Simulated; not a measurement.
# Simulated STM of Ag(110)-(1x2)-Si surface alloy, part 2 of 2

Aim: Tersoff-Hamann images and vacuum spectra of Ag(110)-(1x2)-Si surface alloy.

Plane-wave DFT, PBE-D3(BJ), built-in PAW (the session's first sound run).

So far, work function, upper face (eV): step 2 (relaxation) 4.34.

### 3. Images and spectra (continued)

Band density in the ca plane at fractional y = 0.000, with atoms of Ag and Si within 0.2 Å of it.

Values in Å⁻³, 12 rows by 16 columns, each cell a mean:
```
0.00 0.01 0.04 0.08 0.02 0.05 0.09 0.02 0.06 0.06 0.02 0.00 0.00 0.00 0.00 0.00
0.00 0.01 0.02 0.02 0.02 0.02 0.02 0.02 0.02 0.02 0.01 0.00 0.00 0.00 0.00 0.00
0.00 0.00 0.01 0.02 0.02 0.02 0.02 0.02 0.02 0.01 0.00 0.00 0.00 0.00 0.00 0.00
0.00 0.00 0.01 0.02 0.02 0.02 0.02 0.03 0.04 0.02 0.00 0.00 0.00 0.00 0.00 0.00
0.00 0.01 0.02 0.02 0.02 0.02 0.03 0.04 0.08 0.07 0.01 0.00 0.00 0.00 0.00 0.00
0.00 0.01 0.03 0.09 0.02 0.08 0.13 0.05 0.05 0.11 0.02 0.00 0.00 0.00 0.00 0.00
0.00 0.01 0.03 0.07 0.02 0.06 0.09 0.05 0.07 0.10 0.02 0.00 0.00 0.00 0.00 0.00
0.00 0.00 0.02 0.02 0.02 0.02 0.02 0.03 0.07 0.05 0.01 0.00 0.00 0.00 0.00 0.00
0.00 0.00 0.01 0.02 0.02 0.02 0.02 0.02 0.03 0.02 0.00 0.00 0.00 0.00 0.00 0.00
0.00 0.00 0.01 0.02 0.02 0.02 0.02 0.02 0.02 0.01 0.00 0.00 0.00 0.00 0.00 0.00
0.00 0.01 0.03 0.03 0.02 0.02 0.03 0.02 0.02 0.03 0.01 0.00 0.00 0.00 0.00 0.00
0.00 0.01 0.05 0.11 0.02 0.07 0.13 0.02 0.09 0.08 0.02 0.00 0.00 0.00 0.00 0.00
```
Columns run along c (16.0 Å, from fractional 0.24 to 0.93 of the cell), rows up along a (8.2 Å). Atoms in or near the plane, at fractional coordinates: Ag at (0.37, 0.00), Ag at (0.37, 0.50), Ag at (0.49, 0.00), Ag at (0.49, 0.50), Ag at (0.62, 0.00), Si at (0.60, 0.50).

By hand: a state at energy E under a flat barrier decays with κ = 0.512 √(barrier in eV) Å⁻¹. For the window at +0.3 V the mean barrier is 4.32 − (+0.15) = 4.17 eV, so κ = 1.05 Å⁻¹ for states at the zone centre; the fit gives 1.14 Å⁻¹. It is larger, as for states with momentum along the surface, which decay faster.

Over the biases and setpoints the corrugation runs from 0.34 to 1.3 Å.

### 4. The same run with other settings

A run with a changed input: it repeats the earlier run that gave the images with kpoints.mp_grid.grid from [8, 20, 1] to [2, 5, 1]; its output block differs too.

The input, input.yaml:

```yaml
crystal:
  lattice:
    - [8.18, 0.0, 0.0]
    - [0.0, 2.8920667351, 0.0]
    - [0.0, 0.0, 23.0841334701]
  atoms:
    - { symbol: Ag, position: [0.0, 0.0, 0.3682182834] }
    - { symbol: Ag, position: [0.5, 0.0, 0.3682182834] }
    - { symbol: Ag, position: [0.25, 0.5, 0.4308601568] }
    - { symbol: Ag, position: [0.75, 0.5, 0.4308601568] }
    - { symbol: Ag, position: [0.0, 0.0, 0.4940103007] }
    - { symbol: Ag, position: [0.5, 0.0, 0.4917380052] }
    - { symbol: Ag, position: [0.255434819, 0.5, 0.5602535795] }
    - { symbol: Ag, position: [0.744565181, 0.5, 0.5602535795] }
    - { symbol: Ag, position: [0.0, 0.0, 0.6162550406] }
    - { symbol: Si, position: [0.5, 0.0, 0.604584945] }
kpoints:
  mp_grid: { grid: [2, 5, 1] }
hamiltonian:
  xc: pbe
  dispersion: d3bj
scf:
  occupations: { method: fermi_dirac, width: 0.05 }
  convergence: { dr2_threshold: 1.0e-09 }
  n_extra_bands: 22
efield:
  axis: 3
  dipole_correction: true
  ramp_position: 0.97
  ramp_width: 0.06
output:
  band_densities: [{ e_range: [-1.0, 0] }, { e_range: [0, 1.0] }]
  write_potential: true
  write_density: true
  volumetric_format: npy
```

On the command line:

```
> dft run input.yaml --threads 4 --pin off --max-ram 6144MiB --backend cpu --events-out ev --progress --plain --runs-dir out
```

Wall time 12 s (4 threads of Intel Xeon Platinum 8259CL at 2.50GHz (Skylake/Cascade Lake), shared host); peak memory 1.5 GiB; 47 s of CPU time.

| quantity | this run | earlier run | difference |
| --- | --- | --- | --- |
| work function, upper face (eV) | 4.386 | 4.316 | 0.070 |
| work function, lower face (eV) | 4.078 | 4.080 | -0.0015 |
| dipole along the normal (e·Å) | -0.04026 | -0.03093 | -0.0093 |
| decay constant at -1 V (Å⁻¹) | 1.218 | 1.208 | 0.0099 |
| corrugation at -1 V, setpoint from 2.5 Å (Å) | 0.6911 | 0.7024 | -0.011 |
| decay constant at +1 V (Å⁻¹) | 1.038 | 1.046 | -0.0083 |
| corrugation at +1 V, setpoint from 2.5 Å (Å) | 0.7888 | 0.8527 | -0.064 |

What moves beyond 0.01 in its unit (for the dipole 0.5 % and 5e-5 e·Å, for corrugations under 0.1 Å a tenth of their size): dipole along the normal (-0.00933 e·Å), work function, upper face (+0.0699 eV), corrugation at +1 V, setpoint from 2.5 Å (-0.0639 Å) and corrugation at -1 V, setpoint from 2.5 Å (-0.0113 Å).

The change shows in the results, which are not taken further.

### 5. Varying the input

Another changed input: it repeats the earlier run that gave the images with efield.dipole_correction from true to false and efield.amplitude to 0.1; its output block differs too.

Changes to input.yaml since step 4:

```diff
@@ -17,3 +17,3 @@
 kpoints:
-  mp_grid: { grid: [2, 5, 1] }
+  mp_grid: { grid: [8, 20, 1] }
 hamiltonian:
@@ -27,5 +27,6 @@
   axis: 3
-  dipole_correction: true
+  dipole_correction: false
   ramp_position: 0.97
   ramp_width: 0.06
+  amplitude: 0.1
 output:
```

It took 1.8 min on 4 threads; peak memory 3.7 GiB.

| quantity | this run | earlier run | difference |
| --- | --- | --- | --- |
| dipole along the normal (e·Å) | 0.1263 | -0.03093 | 0.16 |
| decay constant at -1 V (Å⁻¹) | 1.261 | 1.208 | 0.053 |
| corrugation at -1 V, setpoint from 2.5 Å (Å) | 0.6807 | 0.7024 | -0.022 |
| decay constant at +1 V (Å⁻¹) | 1.112 | 1.046 | 0.066 |
| corrugation at +1 V, setpoint from 2.5 Å (Å) | 0.8208 | 0.8527 | -0.032 |

The applied field differs between the two, so the dipoles differ in any case.

With the dipole correction off, the periodic images add a field of their own to the typed one.

Besides the dipole, what moves beyond 0.01 in its unit (for the dipole 0.5 % and 5e-5 e·Å, for corrugations under 0.1 Å a tenth of their size): decay constant at +1 V (+0.0664 Å⁻¹), decay constant at -1 V (+0.0534 Å⁻¹), corrugation at +1 V, setpoint from 2.5 Å (-0.0319 Å) and corrugation at -1 V, setpoint from 2.5 Å (-0.0217 Å).

These numbers are not those of the isolated slab.

### 6. What came out

```yaml
work_function: 4.32 eV
filled_states_sample_bias_minus_0p3_v_setpoint_the_mean_density_at_2p5_a: corrugation 0.66 Å, highest over Si
filled_states_sample_bias_minus_0p3_v_setpoint_the_mean_density_at_4_a: corrugation 0.34 Å, highest over Si
filled_states_sample_bias_minus_1_v_setpoint_the_mean_density_at_2p5_a: corrugation 0.70 Å, highest over Ag
filled_states_sample_bias_minus_1_v_setpoint_the_mean_density_at_4_a: corrugation 0.39 Å, highest over Ag
filled_states_sample_bias_minus_2_v_setpoint_the_mean_density_at_2p5_a: corrugation 0.62 Å, highest over Ag
filled_states_sample_bias_minus_2_v_setpoint_the_mean_density_at_4_a: corrugation 0.37 Å, highest over Ag
empty_states_sample_bias_plus_0p3_v_setpoint_the_mean_density_at_2p5_a: corrugation 0.82 Å, highest over Si
empty_states_sample_bias_plus_0p3_v_setpoint_the_mean_density_at_4_a: corrugation 0.36 Å, highest over Si
empty_states_sample_bias_plus_1_v_setpoint_the_mean_density_at_2p5_a: corrugation 0.85 Å, highest over Ag
empty_states_sample_bias_plus_1_v_setpoint_the_mean_density_at_4_a: corrugation 0.49 Å, highest over Ag
empty_states_sample_bias_plus_2_v_setpoint_the_mean_density_at_2p5_a: corrugation 1.3 Å, highest over Ag
empty_states_sample_bias_plus_2_v_setpoint_the_mean_density_at_4_a: corrugation 0.99 Å, highest over Ag
```

The bright spots lie over Si or, by bias and height, over Ag in the filled states and over Si or, by bias and height, over Ag in the empty states, with corrugations from 0.34 to 1.3 Å. Between 3 and 5 Å the density falls as exp(−2κz) with κ from 0.97 to 1.23 Å⁻¹, so the current drops by a factor of 6.9 to 12 per ångström. The Tersoff-Hamann model takes an s-wave tip and leaves out forces between tip and sample. Images nearer than 3 Å are at the edge of what it can describe. The in-plane cell was held at the value typed in, not relaxed. Spin-orbit coupling is left out, which matters for the bands of elements this heavy.

[Logs are printed without paths, hosts, clocks, repeated set-up lines and the standing remarks that a program may print on its own settings, such as how far it seeks lower states.]

[Hosts, paths, dates, database ids (printed as entryN), source tags and the programs' standing remarks are cut or masked in the printed files.]
